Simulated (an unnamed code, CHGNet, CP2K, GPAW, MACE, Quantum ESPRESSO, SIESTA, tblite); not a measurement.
# Quantum ESPRESSO on random packing of Na45P55 (at. %) (65 atoms): settings compared

How far do other settings of Quantum ESPRESSO move the forces in random packing of Na45P55 (at. %) (65 atoms)? One run of the same program serves as the yardstick.

Main program and level: Quantum ESPRESSO 7.5; the method is named at each step.

**1. Set-up**

The cell holds 65 atoms: 29 Na and 36 P. Cell: a = 11.120 Å, b = 11.120 Å, c = 11.120 Å, α = 90.0°, β = 90.0°, γ = 90.0°. 65 atoms (29 Na, 36 P) packed at random in a cube at 2.15 g/cm³ and pushed apart as soft spheres; a start for melting by ab initio MD, not an equilibrated structure. Then every atom was moved at random, 0.05 Å r.m.s. a Cartesian component.

The yardstick, on the same geometry:

| Property | Result |
| --- | --- |
| method | Kohn-Sham DFT, PBE, SSSP efficiency 1.3.0 pseudopotentials, plane waves (Quantum ESPRESSO 7.5); sssp-pbe-1.3.0-efficiency, cutoffs 45/360 Ry, Γ point |
| r.m.s. force component | 0.7847 eV/Å |
| longest force | 2.947 eV/Å |
| pressure | 3.152 GPa |
| time | 2.7 min on 4 MPI ranks of Arm Neoverse V1, shared host |
| CPU time | 11 min |

**2. PBE, sssp-1.3.0-efficiency, 25/200 Ry**

Method: Kohn-Sham DFT, PBE, SSSP efficiency 1.3.0 pseudopotentials, plane waves.

Contents of pw.in:

```
&control
  calculation = 'scf'
  pseudo_dir = './pseudo'
  outdir = './tmp'
  disk_io = 'none'
  tprnfor = .true.
  tstress = .true.
/
&system
  ibrav = 0
  nat = 65
  ntyp = 2
  ecutwfc = 25
  ecutrho = 200
  nosym = .true.
  occupations = 'smearing'
  smearing = 'fd'
  degauss = 0.003675
/
&electrons
  conv_thr = 3.3e-07
  electron_maxstep = 100
  mixing_beta = 0.2
  mixing_mode = 'local-TF'
  diagonalization = 'david'
/
ATOMIC_SPECIES
Na 22.990 Na.upf
P 30.974 P.upf
CELL_PARAMETERS angstrom
11.11950 0.00000 0.00000
0.00000 11.11950 0.00000
0.00000 0.00000 11.11950
ATOMIC_POSITIONS crystal
Na 0.96906 0.77913 0.04266
Na 0.43205 0.02577 0.61207
Na 0.94372 0.06404 0.03190
Na 0.21000 0.99836 0.19498
Na 0.55331 0.74467 0.19161
Na 0.72098 0.30797 0.97953
Na 0.88706 0.31675 0.76432
Na 0.41064 0.31145 0.18423
Na 0.10424 0.81824 0.38423
Na 0.12942 0.12751 0.74139
Na 0.19847 0.06438 0.45646
Na 0.81160 0.17016 0.22307
Na 0.36733 0.89733 0.37189
Na 0.47864 0.34497 0.94716
Na 0.72024 0.02050 0.49861
Na 0.03969 0.18165 0.31123
Na 0.96241 0.00999 0.46180
Na 0.32168 0.96007 0.96869
Na 0.36469 0.67531 0.46691
Na 0.59276 0.80266 0.48413
Na 0.02725 0.58369 0.33366
Na 0.52565 0.50157 0.52012
Na 0.13162 0.89288 0.62761
Na 0.30817 0.77484 0.14613
Na 0.90357 0.93248 0.23611
Na 0.84641 0.68478 0.84761
Na 0.13082 0.84981 0.87191
Na 0.70230 0.01762 0.04071
Na 0.64071 0.35623 0.27545
P 0.49710 0.81905 0.89907
P 0.21104 0.24158 0.93765
P 0.46091 0.07671 0.22810
P 0.49484 0.70516 0.66194
P 0.69809 0.29491 0.50096
P 0.66373 0.54327 0.80537
P 0.90516 0.90970 0.85656
P 0.75495 0.11255 0.78570
P 0.70632 0.78551 0.01155
P 0.96774 0.32444 0.52666
P 0.43258 0.10699 0.83941
P 0.30555 0.22107 0.61219
P 0.77029 0.71342 0.34410
P 0.26781 0.40511 0.86169
P 0.17931 0.21896 0.12940
P 0.74419 0.51309 0.59038
P 0.91819 0.38081 0.27642
P 0.44397 0.45939 0.74962
P 0.33310 0.85436 0.75838
P 0.46251 0.18653 0.45015
P 0.26210 0.41676 0.58566
P 0.74019 0.56272 0.22225
P 0.67134 0.92521 0.29838
P 0.36656 0.48821 0.33972
P 0.12232 0.50045 0.05756
P 0.93160 0.01226 0.70023
P 0.59414 0.18410 0.62840
[... 5 atom lines left out ...]
P 0.89963 0.56093 0.07844
P 0.48798 0.51561 0.13212
P 0.15473 0.57954 0.54617
P 0.20507 0.40721 0.23649
K_POINTS gamma
```

The run is started by

```console
$ OMP_NUM_THREADS=1 mpirun -np 2 pw.x -in pw.in > output.txt
```

Log:

```text
Program PWSCF
     gamma-point specific algorithms are used
     Parallelization info
     sticks:   dense  smooth     PW     G-vecs:    dense   smooth      PW
     Min        3511    1760    437               221413    78396    9773
     Max        3514    1761    440               221418    78399    9776
     Sum        7025    3521    877               442831   156795   19549
     bravais-lattice index     =            0
     lattice parameter (alat)  =      21.0128  a.u.
     unit-cell volume          =    9277.9575 (a.u.)^3
     number of atoms/cell      =           65
     number of atomic types    =            2
     number of electrons       =       441.00
     number of Kohn-Sham states=          265
     kinetic-energy cutoff     =      25.0000  Ry
     charge density cutoff     =     200.0000  Ry
     scf convergence threshold =      3.3E-07
     mixing beta               =       0.2000
     number of iterations used =            8  local-TF  mixing
     Exchange-correlation= PBE
                           (   1   4   3   4   0   0   0)
     crystal axes: (cart. coord. in units of alat)
               a(1) = (   1.000000   0.000000   0.000000 )
               a(2) = (   0.000000   1.000000   0.000000 )
               a(3) = (   0.000000   0.000000   1.000000 )
     reciprocal axes: (cart. coord. in units 2 pi/alat)
               b(1) = (  1.000000  0.000000  0.000000 )
               b(2) = (  0.000000  1.000000  0.000000 )
               b(3) = (  0.000000  0.000000  1.000000 )
     PseudoPot. # 1 for Na:
     Pseudo is Ultrasoft, Zval =  9.0
     PseudoPot. # 2 for P :
     Pseudo is Ultrasoft + core correction, Zval =  5.0
     atomic species   valence    mass     pseudopotential
     Na                9.00    22.99000     Na( 1.00)
     P                 5.00    30.97400     P ( 1.00)
     No symmetry found
   Cartesian axes
     number of k points=     1  Fermi-Dirac smearing, width (Ry)=  0.0037
                       cart. coord. in units 2pi/alat
        k(    1) = (   0.0000000   0.0000000   0.0000000), wk =   2.0000000
     Dense  grid:   221416 G-vectors     FFT dimensions: (  96,  96,  96)
     Smooth grid:    78398 G-vectors     FFT dimensions: (  72,  72,  72)
     Initial potential from superposition of free atoms
     starting charge     440.8118, renormalised to     441.0000
     Starting wfcs are  289 randomized atomic wfcs
     Self-consistent Calculation
     iteration #  1     ecut=    25.00 Ry     beta= 0.20
     Threshold (ethr) on eigenvalues was too large:
     Diagonalizing with lowered threshold
     total energy              =   -3267.06104193 Ry
     estimated scf accuracy    <       2.86028732 Ry
     iteration #  2     ecut=    25.00 Ry     beta= 0.20
     total energy              =   -3266.61415490 Ry
     estimated scf accuracy    <       1.88727281 Ry
     iteration #  3     ecut=    25.00 Ry     beta= 0.20
     total energy              =   -3266.77902551 Ry
     estimated scf accuracy    <       0.39065541 Ry
     iteration #  4     ecut=    25.00 Ry     beta= 0.20
     total energy              =   -3266.74865705 Ry
     estimated scf accuracy    <       0.21278176 Ry
     iteration #  5     ecut=    25.00 Ry     beta= 0.20
     total energy              =   -3266.76004833 Ry
     estimated scf accuracy    <       0.04592132 Ry
     iteration #  6     ecut=    25.00 Ry     beta= 0.20
     total energy              =   -3266.75708916 Ry
     estimated scf accuracy    <       0.02091944 Ry
[...]
total energy              =   -3266.75787476 Ry
[...]
iteration # 15     ecut=    25.00 Ry     beta= 0.20
     total energy              =   -3266.75787506 Ry
     estimated scf accuracy    <       0.00000101 Ry
     iteration # 16     ecut=    25.00 Ry     beta= 0.20
     total energy              =   -3266.75787535 Ry
     estimated scf accuracy    <       0.00000038 Ry
     iteration # 17     ecut=    25.00 Ry     beta= 0.20
     End of self-consistent calculation
          k = 0.0000 0.0000 0.0000 (  9775 PWs)   bands (ev):
   -48.5369 -48.5151 -48.4441 -48.4266 -48.2181 -48.1238 -48.0469 -48.0171
   -48.0063 -48.0011 -47.9377 -47.8814 -47.7146 -47.6577 -47.6165 -47.5885
   -47.5736 -47.5408 -47.5360 -47.4786 -47.4592 -47.4296 -47.3988 -47.2695
   -47.2412 -47.1433 -47.0413 -46.9722 -46.6784 -20.5258 -20.4399 -20.4133
   -20.3855 -20.3747 -20.3128 -20.3008 -20.2763 -20.2674 -20.2528 -20.2407
   -20.1980 -20.1541 -20.0904 -20.0275 -20.0026 -19.9602 -19.9535 -19.9403
[...]
6.4586   6.5608   6.7121   6.7690   6.7954   6.8591   6.9520   6.9806
     7.0151   7.1751   7.2245   7.2633   7.3262   7.5168   7.5341   7.6500
     7.7036   7.7572   7.8631   7.9111   8.0336   8.0803   8.1637   8.2912
     8.3497
     the Fermi energy is     5.0680 ev
!    total energy              =   -3266.75787568 Ry
     estimated scf accuracy    <       0.00000017 Ry
     smearing contrib. (-TS)   =      -0.03011364 Ry
     internal energy E=F+TS    =   -3266.72776204 Ry
     The total energy is F=E-TS. E is the sum of the following terms:
     one-electron contribution =   -2497.65520348 Ry
     hartree contribution      =    1373.28028521 Ry
     xc contribution           =    -570.90435570 Ry
     ewald contribution        =   -1571.44848806 Ry
     convergence has been achieved in  17 iterations
     Forces acting on atoms (cartesian axes, Ry/au):
     atom    1 type  1   force =     0.01994615   -0.00757618    0.02682155
     atom    2 type  1   force =    -0.00124856   -0.06699956    0.02000144
     atom    3 type  1   force =     0.04037541    0.02413776   -0.02598314
     atom    4 type  1   force =    -0.00838711   -0.00084354   -0.00533058
     atom    5 type  1   force =     0.00049591   -0.00666599   -0.00745816
     atom    6 type  1   force =    -0.00965150    0.01814295   -0.01415768
[...]
atom   63 type  2   force =     0.00546037    0.04279821    0.04301150
     atom   64 type  2   force =    -0.02270230   -0.00393984    0.04564055
     atom   65 type  2   force =    -0.03950786    0.01545773   -0.00892208
     Total force =     0.423291     Total SCF correction =     0.001044
     Computing stress (Cartesian axis) and pressure
          total   stress  (Ry/bohr**3)                   (kbar)     P=     -151.78
  -0.00105342   0.00003814  -0.00002259         -154.96        5.61       -3.32
   0.00003814  -0.00098453  -0.00004025            5.61     -144.83       -5.92
  -0.00002259  -0.00004025  -0.00105738           -3.32       -5.92     -155.55
     Message from routine punch:
     Nothing written, as per user request (disk_io='none')
```

It took 2.2 min on 2 MPI ranks of Arm Neoverse V1, shared host; peak memory 1.3 GiB.

Banners, paths, timers and routine set-up lines are dropped from the logs unmarked, and long logs keep their key lines alone; longer cuts are marked.

Against the reference:

* r.m.s. force component: 0.7794 eV/Å
* r.m.s. difference of force components: 8.574 meV/Å
* longest difference of force vectors: 33.78 meV/Å
* force difference over r.m.s. force: 1.093 %
* slope of forces against the reference's: 0.9931
* correlation of force components: 1
* pressure: -15.18 GPa
* pressure difference: -18.33 GPa
* energy less the same-level run's: 380.3 meV/atom
* r.m.s. force difference from the same-level run: 8.574 meV/Å

This is a coarse setting, run to see what it loses.

Length of the force difference by element (eV/Å):

| element | atoms | mean | most |
| --- | --- | --- | --- |
| Na | 29 | 0.011 | 0.020 |
| P | 36 | 0.015 | 0.034 |

A closer look about P33, which bears the longest force: 10 atoms, nearest first, numbered in the order of the input, with positions taken from that point.

| atom | x | y | z | distance (Å) | Fx | Fy | Fz (eV/Å) |
| --- | --- | --- | --- | --- | --- | --- | --- |
| P33 | 0.00 | 0.00 | 0.00 | 0.00 | -0.92 | 0.20 | 2.76 |
| Na20 | 1.09 | 1.08 | -1.98 | 2.50 | 0.93 | -0.15 | 0.13 |
| Na19 | -1.45 | -0.33 | -2.17 | 2.63 | -0.84 | 0.29 | 0.35 |
| P48 | -1.80 | 1.66 | 1.07 | 2.67 | 2.02 | -1.27 | -0.76 |
| Na22 | 0.34 | -2.26 | -1.58 | 2.78 | -0.16 | -0.82 | -0.18 |
| P30 | 0.03 | 1.27 | 2.64 | 2.93 | 0.80 | -0.04 | 0.02 |
| P47 | -0.57 | -2.73 | 0.97 | 2.96 | -0.24 | 0.74 | -0.91 |
| P35 | 1.88 | -1.80 | 1.59 | 3.05 | -0.86 | -1.25 | -2.24 |
| P45 | 2.77 | -2.14 | -0.80 | 3.59 | 0.77 | -0.60 | 2.07 |
| Na2 | -0.70 | 3.57 | -0.55 | 3.67 | -0.03 | -1.72 | 0.51 |

Forces lie 1.1 % from the reference's, at 0.40 times its CPU time (on 2 against 4 cores).

Within one program, basis, potentials and functional, energies share a zero. Each run against its twin at the usual cutoff or grid and solver:

| run | twin | Δ energy (meV/atom) | Δ force, r.m.s. (meV/Å) | CPU time over the twin's |
| --- | --- | --- | --- | --- |
| QE PBE, sssp-1.3.0-efficiency, 25/200 Ry | sssp-1.3.0-efficiency, 45/360 Ry | 380 | 8.57 | 0.40 (this twin ran on 4 cores) |

**3. Outcome**

```yaml
force_difference_from_the_reference: QE PBE, sssp-1.3.0-efficiency, 25/200 Ry (coarse), 1.1 %
its_cpu_time: 4.4 min
```

Runs with settings chosen to be coarse differ by 1.1 % (QE PBE, sssp-1.3.0-efficiency, 25/200 Ry). One electronic-structure run takes under half the reference's CPU time: QE PBE, sssp-1.3.0-efficiency, 25/200 Ry, at 1.1 % in 4.4 min against 11 min; its pressure misses by -18.3 GPa. In pressure, QE PBE, sssp-1.3.0-efficiency, 25/200 Ry misses by -18.3 GPa, at the same functional; a cutoff this low leaves a large Pulay stress. The reference's pressure holds the uncorrected Pulay stress of its 45 Ry basis, so small pressure differences, and their order, may be the reference's own error. The electron count is odd in QE PBE, sssp-1.3.0-efficiency, 45/360 Ry and QE PBE, sssp-1.3.0-efficiency, 25/200 Ry, and they have no spin polarisation, so the unpaired electron is spread evenly over both spins. The reference's pressure of 3.2 GPa belongs to a cell and atoms that aren't relaxed at this level. The electronic-structure runs sample only Γ, in a cell whose shortest periodic width is 11 Å, which is coarse for a cell with partly filled levels.

[Also dropped from logs without a mark: logging warnings of Python, and SIESTA's first energy breakdown and zero terms.]

[Logs are printed without paths, hosts, clocks, repeated set-up lines and the standing remarks that a program may print on its own settings, such as how far it seeks lower states.]

[Hosts, paths, dates, database ids (printed as entryN), source tags and the programs' standing remarks are cut or masked in the printed files.]
